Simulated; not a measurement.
Entries from a set of simulations; values are calculated unless marked as measured.

**Slab bands of Ag(111)-(√3×√3)R30°-Sb surface alloy**

The cell holds 15 atoms: 14 Ag and 1 Sb. Its edges and angles: a = 5.009 Å, b = 5.009 Å, c = 28.045 Å, α = 90.0°, β = 90.0°, γ = 60.0°. Vacuum lies along c.

```
method                                       : plane-wave DFT, PBE, built-in PAW (and 2 further levels or steps)
program                                      : unnamed code
settings of one run                          : cutoff 420 eV, 12×12×1 k-mesh, Fermi-Dirac occupations, smearing width 0.05 eV, surface Ag(111)-(√3×√3)R30°-Sb surface alloy, PAW set soft 2
cost                                         : 5 runs, 54 min in all on 8 threads of Arm Neoverse V2, shared host (the runs of this entry)
notes                                        : The program’s warnings: xc potential rough in thin density. The in-plane lattice is held at a typed value, so part of the relaxation answers the strain against the functional’s own lattice constant. Image-potential states are missing at this level, since the potential falls off too fast in the vacuum.
work function, upper face                    : 4.26 eV
work function, lower face                    : 4.41 eV
largest split over 2k that stays linear in k : 0.252 eV Å
```

No level at the symmetry points, from 3 eV under the Fermi level to 2.0 eV over it, passes the bound for weight on the outer layers. The strongest linear splitting near the zone centre, 0.25 eV·Å, belongs to the levels at -0.60 eV.

[Logs are printed without paths, hosts, clocks, repeated set-up lines and the standing remarks that a program may print on its own settings, such as how far it seeks lower states.]

[Hosts, paths, dates, database ids (printed as entryN), source tags and the programs' standing remarks are cut or masked in the printed files.]

[Maps of the electrostatic potential energy from the program leave out the sawtooth potential of an applied field or a dipole correction, so their vacuum need not be flat; planar profiles and work functions include it.]
